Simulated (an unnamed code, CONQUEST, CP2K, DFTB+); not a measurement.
# Running random packing of 73MoO3-27P2O5 (mol %) (72 atoms) with CP2K

Aim: run random packing of 73MoO3-27P2O5 (mol %) (72 atoms) in CP2K and see how near its forces come to a plane-wave reference.

Method: the method is named at each step, in CP2K 2026.2.

### Step 1. Set-up

The cell holds 72 atoms: 11 Mo, 53 O and 8 P. Its edges and angles: a = 10.124 Å, b = 10.124 Å, c = 10.124 Å, α = 90.0°, β = 90.0°, γ = 90.0°. 72 atoms (11 Mo, 53 O, 8 P) packed at random in a cube at 3.44 g/cm³ and pushed apart as soft spheres, cations and anions kept from their own kind; a start for melting by ab initio MD, not an equilibrated structure. Then every atom was moved at random, 0.03 Å r.m.s. a Cartesian component.

The yardstick, on the same geometry:

```
method                 : Kohn-Sham DFT, PBE, PAW, plane waves (unnamed code); cutoff 420 eV, Γ point, fermi-dirac smearing of 0.05 eV; PAW set soft_2
r.m.s. force component : 2.284 eV/Å
longest force          : 7.892 eV/Å
pressure               : -25.74 GPa
SCF cycles             : 16
time                   : 14 s on 4 threads of AMD EPYC 7R32 (Zen 2), shared host
CPU time               : 49 s
```

### Step 2. PBE, DZVP-MOLOPT-SR, 600/50 Ry, diagonalisation

Method: Kohn-Sham DFT, PBE, GTH-PBE pseudopotentials, Gaussian and plane waves, DZVP-MOLOPT-SR-GTH, diagonalisation.

Contents of input.inp:

```
&GLOBAL
  PROJECT cell
  RUN_TYPE ENERGY_FORCE
  PRINT_LEVEL LOW
&END GLOBAL
&FORCE_EVAL
  METHOD QS
  STRESS_TENSOR ANALYTICAL
  &DFT
    BASIS_SET_FILE_NAME BASIS_MOLOPT
    POTENTIAL_FILE_NAME GTH_POTENTIALS
    &MGRID
      CUTOFF 600
      REL_CUTOFF 50
      NGRIDS 5
    &END MGRID
    &QS
      EPS_DEFAULT 1.0E-12
    &END QS
    &SCF
      SCF_GUESS ATOMIC
      EPS_SCF 1.0E-06
      MAX_SCF 200
      ADDED_MOS 14
      &DIAGONALIZATION
        ALGORITHM STANDARD
      &END DIAGONALIZATION
      &SMEAR ON
        METHOD FERMI_DIRAC
        ELECTRONIC_TEMPERATURE [K] 580
      &END SMEAR
      &MIXING
        METHOD BROYDEN_MIXING
        ALPHA 0.3
        NBROYDEN 8
      &END MIXING
      &PRINT
        &RESTART OFF
        &END RESTART
      &END PRINT
    &END SCF
    &XC
      &XC_FUNCTIONAL PBE
      &END XC_FUNCTIONAL
    &END XC
    &PRINT
      &MULLIKEN ON
      &END MULLIKEN
      &HIRSHFELD ON
        SHAPE_FUNCTION DENSITY
      &END HIRSHFELD
      &MO ON
        EIGENVALUES T
        OCCUPATION_NUMBERS T
        MO_INDEX_RANGE 245 268
        &EACH
          QS_SCF 0
        &END EACH
        ADD_LAST NUMERIC
      &END MO
    &END PRINT
  &END DFT
  &SUBSYS
    &CELL
      A 10.12450 0.00000 0.00000
      B 0.00000 10.12450 0.00000
      C 0.00000 0.00000 10.12450
    &END CELL
    &COORD
      Mo 0.33208 7.43310 3.44992
      Mo 1.58631 0.76359 6.62790
      Mo 3.45225 5.44587 0.50299
      Mo 6.51350 7.05020 9.09808
      Mo 0.65455 8.36294 6.59743
      Mo 2.60463 0.76065 0.05832
      Mo 9.83494 4.42066 1.08778
      Mo 8.79748 1.01711 6.65534
      Mo 8.67113 1.33998 2.61566
      Mo 6.68197 10.11195 0.22669
      Mo 6.12866 4.08878 4.75467
      O 7.63185 6.43574 1.82808
      O 5.72956 8.43614 1.44973
      O 7.88132 0.44102 8.57191
      O 5.48799 1.23600 8.91877
      O 3.30008 7.07439 6.14841
      O 4.21827 9.57525 4.57192
      O 3.82585 0.49529 7.28478
      O 0.23448 3.08291 3.00202
      O 0.35102 8.82846 1.13486
      O 3.31830 3.51502 5.76327
      O 2.42006 2.13394 2.16381
      O 0.21747 2.02156 7.74170
      O 0.40721 5.93984 9.73714
      O 8.39787 8.00443 6.21401
      O 1.56363 3.49528 0.49387
      O 8.72408 0.48405 0.54713
      O 0.68219 6.13848 6.63631
      O 2.09608 4.64249 7.89610
      O 6.18202 6.79546 5.76965
      O 7.94095 8.43644 10.05464
      O 3.57861 1.71904 4.08898
      O 6.25056 5.93478 3.61283
      O 7.89225 9.03946 2.22273
      O 7.36406 4.00181 9.77500
      O 2.74769 4.62872 2.36832
      O 1.18588 2.20258 5.07541
      O 5.00525 3.24480 3.07228
      O 2.24521 7.26018 8.11600
      O 9.47704 3.71822 9.23770
      O 0.81725 9.16824 4.59004
      O 9.65725 4.26545 5.36072
      O 6.27223 0.22851 5.27355
      O 1.77351 7.03906 1.40407
      O 0.71874 9.84810 8.41984
      O 2.48931 2.34180 8.60157
      O 0.55665 5.34108 2.91839
      O 0.54369 0.52688 2.63946
      O 8.95856 6.27840 4.50388
      O 4.11034 7.14800 9.42966
      O 4.40203 3.60118 9.88344
      O 7.39544 8.05282 4.16735
      O 3.99584 6.30554 3.90998
      O 6.09991 0.64746 2.18679
      O 3.57445 10.06912 1.72309
      O 8.57201 4.93367 7.54943
[... 12 atom lines left out ...]
      P 4.39707 8.70839 9.80700
      P 8.23810 2.43433 0.10114
      P 8.47643 3.59835 6.41691
      P 5.03086 9.79545 3.04747
    &END COORD
    &KIND Mo
      BASIS_SET DZVP-MOLOPT-SR-GTH-q14
      POTENTIAL GTH-PBE-q14
    &END KIND
    &KIND O
      BASIS_SET DZVP-MOLOPT-SR-GTH-q6
      POTENTIAL GTH-PBE-q6
    &END KIND
    &KIND P
      BASIS_SET DZVP-MOLOPT-SR-GTH-q5
      POTENTIAL GTH-PBE-q5
    &END KIND
  &END SUBSYS
  &PRINT
    &FORCES ON
    &END FORCES
    &STRESS_TENSOR ON
    &END STRESS_TENSOR
  &END PRINT
&END FORCE_EVAL
```

Started as:

```
> OMP_NUM_THREADS=1 mpirun -np 4 cp2k.psmp -i input.inp > output.txt
```

Numbers of over 12 decimals in the logs are rounded to 6 here.

Log:

```text
CP2K| version string:                                       CP2K version 2026.2
 CP2K| Input file name                                                 input.inp
 GLOBAL| Basis set file name                                        BASIS_MOLOPT
 GLOBAL| Potential file name                                      GTH_POTENTIALS
 GLOBAL| Run type                                                   ENERGY_FORCE
 GLOBAL| Total number of message passing processes                             4
 GLOBAL| Number of threads for this process                                    1
 TOTAL NUMBERS AND MAXIMUM NUMBERS
  Total number of            - Atomic kinds:                                   3
                             - Atoms:                                         72
                             - Shell sets:                                    72
                             - Shells:                                       393
                             - Primitive Cartesian functions:                374
                             - Cartesian basis functions:                   1195
                             - Spherical basis functions:                   1079
  Maximum angular momentum of- Orbital basis functions:                        3
                             - Local part of the GTH pseudopotential:          2
                             - Non-local part of the GTH pseudopotential:      4
 SCF PARAMETERS         Density guess:                                    ATOMIC
                        max_scf:                                             200
                        eps_scf:                                        1.00E-06
                        added MOs                                        14    0
                        Mixing method:                            BROYDEN_MIXING
                                                charge density mixing in g-space
                        Smear method:                                FERMI_DIRAC
                        Electronic temperature [K]:                        580.0
                        Electronic temperature [a.u.]:                  1.84E-03
                        Accuracy threshold:                             1.00E-10
 Extrapolation method: initial_guess
 Number of electrons:                                                        512
 Number of occupied orbitals:                                                256
 Number of molecular orbitals:                                               270
 Number of orbital functions:                                               1079
 Number of independent orbital functions:                                   1079
 SCF WAVEFUNCTION OPTIMIZATION
  Step     Update method      Convergence         Total energy    Change
     1 NoMix/Diag. 0.30E+00    1.06753231     -1645.8701754643 -1.65E+03
 *** the last MO => Add more MOs for proper smearing.                   ***
     2 Broy./Diag. 0.30E+00    1.94269805     -1614.3763094704  3.15E+01
 *** the last MO => Add more MOs for proper smearing.                   ***
     3 Broy./Diag. 0.30E+00    1.91583529     -1664.3577768086 -5.00E+01
 *** the last MO => Add more MOs for proper smearing.                   ***
     4 Broy./Diag. 0.30E+00    1.49555193     -1662.3342485306  2.02E+00
[...]
*** the last MO => Add more MOs for proper smearing.                   ***
   124 Broy./Diag. 0.30E+00    0.00000116     -1648.2129268323  2.84E-07
 *** the last MO => Add more MOs for proper smearing.                   ***
   125 Broy./Diag. 0.30E+00    0.00000098     -1648.2129270085 -1.76E-07
  *** SCF run converged in   125 steps ***
  Electronic density on regular grids:       -512.0000000000        0.0000000000
  Core density on regular grids:              511.9999999998       -0.0000000002
  Total charge density on r-space grids:       -0.0000000002
  Total charge density g-space grids:          -0.0000000002
  Overlap energy of the core charge distribution:               1.13342e-08
  Self energy of the core charge distribution:              -3746.506020
  Core Hamiltonian energy:                                    949.460683
  Hartree energy:                                            1425.747043
  Exchange-correlation energy:                               -276.889421
  Electronic entropic energy:                                  -0.025212
  Fermi energy:                                                 0.122513
  Total energy:                                             -1648.212927
  Total energy (extrapolated to T->0):                      -1648.200321
 MO| EIGENVALUES AND OCCUPATION NUMBERS
 MO|
 MO|  Index      Eigenvalue [a.u.]        Eigenvalue [eV]             Occupation
 MO|    245               0.111719               3.040041               1.994406
 MO|    246               0.112467               3.060384               1.991607
 MO|    247               0.113812               3.096994               1.982620
[...]
MO|    267               0.132220               3.597901               0.010081
 MO|    268               0.133879               3.643044               0.004098
 MO| Sum:                                                             512.000000
 MO| E(Fermi):            0.122513 a.u.          3.333745 eV
 !-----------------------------------------------------------------------------!
                     Mulliken Population Analysis
 #  Atom  Element  Kind  Atomic population                           Net charge
       1     Mo       1         13.117402                              0.882598
       2     Mo       1         13.342120                              0.657880
       3     Mo       1         13.267359                              0.732641
[...]
71     P        3          4.315385                              0.684615
      72     P        3          4.224103                              0.775897
 # Total charge                            512.000000                  0.000000
 !-----------------------------------------------------------------------------!
 !-----------------------------------------------------------------------------!
                           Hirshfeld Charges
  #Atom  Element  Kind  Ref Charge     Population                    Net charge
      1       Mo     1      14.000         13.273                         0.727
      2       Mo     1      14.000         13.444                         0.556
      3       Mo     1      14.000         13.329                         0.671
[...]
71       P      3       5.000          4.704                         0.296
     72       P      3       5.000          4.562                         0.438
  Total Charge                                                            0.001
 !-----------------------------------------------------------------------------!
 ENERGY| Total FORCE_EVAL ( QS ) energy [hartree]          -1648.212927
 FORCES| Atomic forces [hartree/bohr]
 FORCES|   Atom     x               y               z               |f|
 FORCES|      1 -5.63808271E-02 -5.81111071E-02 -3.54810456E-03   8.10449720E-02
 FORCES|      2 -1.16746418E-02  1.02232362E-01  1.56189976E-02   1.04075483E-01
 FORCES|      3  4.29237016E-02 -1.22090228E-01  8.35170920E-02   1.54024584E-01
[...]
FORCES|     71  1.00369596E-01  8.02135201E-02  1.79755500E-02   1.29735828E-01
 FORCES|     72 -4.79424832E-02  1.86362416E-02  2.99557341E-02   5.95242572E-02
 FORCES| Sum    -5.32732139E-03  5.04892737E-03 -5.06050178E-03
 FORCES| Total atomic force                                       8.91519484E-03
 STRESS| Analytical stress tensor [bar]
 STRESS|                        x                   y                   z
 STRESS|      x       -1.93639592192E+05  -6.49085261956E+03   7.52098097255E+03
 STRESS|      y       -6.49085261956E+03  -2.69436717390E+05   3.51740863149E+04
 STRESS|      z        7.52098097255E+03   3.51740863149E+04  -2.93240631589E+05
 STRESS| 1/3 Trace                                            -2.52105647057E+05
```

Banners, paths, timers and routine set-up lines are dropped from the logs unmarked, and long logs keep their key lines alone; longer cuts are marked.

Against the reference:

```yaml
r_m_s_force_component: 2.261 eV/Å
r_m_s_difference_of_force_components: 66.77 meV/Å
longest_difference_of_force_vectors: 256.4 meV/Å
force_difference_over_r_m_s_force: 2.924 %
slope_of_forces_against_the_reference_s: 0.9897
correlation_of_force_components: 0.9996
pressure: -25.21 GPa
pressure_difference: 0.5302 GPa
```

Length of the force difference by element (eV/Å):

| element | atoms | mean | most |
| --- | --- | --- | --- |
| Mo | 11 | 0.069 | 0.12 |
| O | 53 | 0.11 | 0.26 |
| P | 8 | 0.14 | 0.23 |

A closer look about O25, picked at random: 13 atoms, nearest first, numbered in the order of the input, with positions taken from that point.

| atom | x | y | z | distance (Å) | Hirshfeld charge (e) | Fx | Fy | Fz (eV/Å) |
| --- | --- | --- | --- | --- | --- | --- | --- | --- |
| O25 | 0.00 | 0.00 | 0.00 | 0.00 | -0.16 | 2.27 | 1.25 | -0.19 |
| O52 | -1.00 | 0.05 | -2.05 | 2.28 | -0.06 | 0.57 | 0.63 | 0.22 |
| Mo5 | 2.38 | 0.36 | 0.38 | 2.44 | 0.52 | -1.28 | -3.01 | 1.93 |
| O49 | 0.56 | -1.73 | -1.71 | 2.49 | -0.13 | 3.44 | 3.49 | -2.43 |
| O61 | 1.42 | -0.57 | 1.97 | 2.49 | -0.20 | -0.15 | 2.15 | 0.97 |
| O30 | -2.22 | -1.21 | -0.44 | 2.56 | -0.16 | 0.27 | -1.21 | -0.61 |
| O59 | -1.94 | 0.88 | 1.72 | 2.74 | -0.18 | -0.49 | -4.83 | 2.46 |
| O28 | 2.41 | -1.87 | 0.42 | 3.08 | -0.14 | 1.30 | 1.24 | -1.50 |
| Mo8 | 0.40 | 3.14 | 0.44 | 3.19 | 0.58 | -0.16 | -0.28 | 1.47 |
| O62 | 0.25 | 2.76 | -1.62 | 3.21 | -0.26 | -0.04 | 1.42 | 0.21 |
| O41 | 2.54 | 1.16 | -1.62 | 3.23 | -0.27 | -0.60 | -4.25 | 0.88 |
| O43 | -2.13 | 2.35 | -0.94 | 3.30 | -0.18 | 0.15 | 0.37 | -0.18 |
| O56 | 0.17 | -3.07 | 1.34 | 3.35 | -0.18 | -1.81 | -3.19 | -3.02 |

Forces lie 2.9 % from the reference's; the SCF took 125 steps.

Mean charges by element (e), by run and scheme:

| run | scheme | Mo | O | P |
| --- | --- | --- | --- | --- |
| reference | Löwdin | +1.29 | -0.39 | +1.17 |
| CP2K PBE, DZVP-MOLOPT-SR, 600/50 Ry, diagonalisation | Mulliken | +0.71 | -0.25 | +0.68 |
| CP2K PBE, DZVP-MOLOPT-SR, 600/50 Ry, diagonalisation | Hirshfeld | +0.65 | -0.19 | +0.35 |

The reference's Löwdin charges lack the electrons that the projection spills, 0.044 e an atom on average.

Further runs of this program without a result: CP2K PBE, SZV-MOLOPT-SR, 600/50 Ry, diagonalisation (cut off at its time limit); CP2K PBE, DZVP-MOLOPT-SR, 210/50 Ry, diagonalisation (cut off at its time limit).

### Step 3. Summary of results

```json
{
 "force difference from the reference": "CP2K PBE, DZVP-MOLOPT-SR, 600/50 Ry, diagonalisation, 2.9 %"
}
```

The PBE run in local orbitals differs by 2.9 % (CP2K PBE, DZVP-MOLOPT-SR, 600/50 Ry, diagonalisation); basis, grid and potentials can all enter. CP2K PBE, DZVP-MOLOPT-SR, 600/50 Ry, diagonalisation needed 125 SCF steps. Charges hang on scheme and program or settings: among these rows the mean for P runs from +0.35 to +1.17 e. The reference's stress is far from hydrostatic: its diagonal is -19.8, -27.5, -29.9 GPa, compression counted positive. The reference's pressure of -26 GPa belongs to a cell and atoms that aren't relaxed at this level. The runs have no spin polarisation, so moments on Mo can't form, and no Hubbard term. The electronic-structure runs sample only Γ, in a cell whose shortest periodic width is 10 Å, which is coarse for a cell with partly filled levels.

[Also dropped from logs without a mark: logging warnings of Python, and SIESTA's first energy breakdown and zero terms.]

[Logs are printed without paths, hosts, clocks, repeated set-up lines and the standing remarks that a program may print on its own settings, such as how far it seeks lower states.]

[Hosts, paths, dates, database ids (printed as entryN), source tags and the programs' standing remarks are cut or masked in the printed files.]
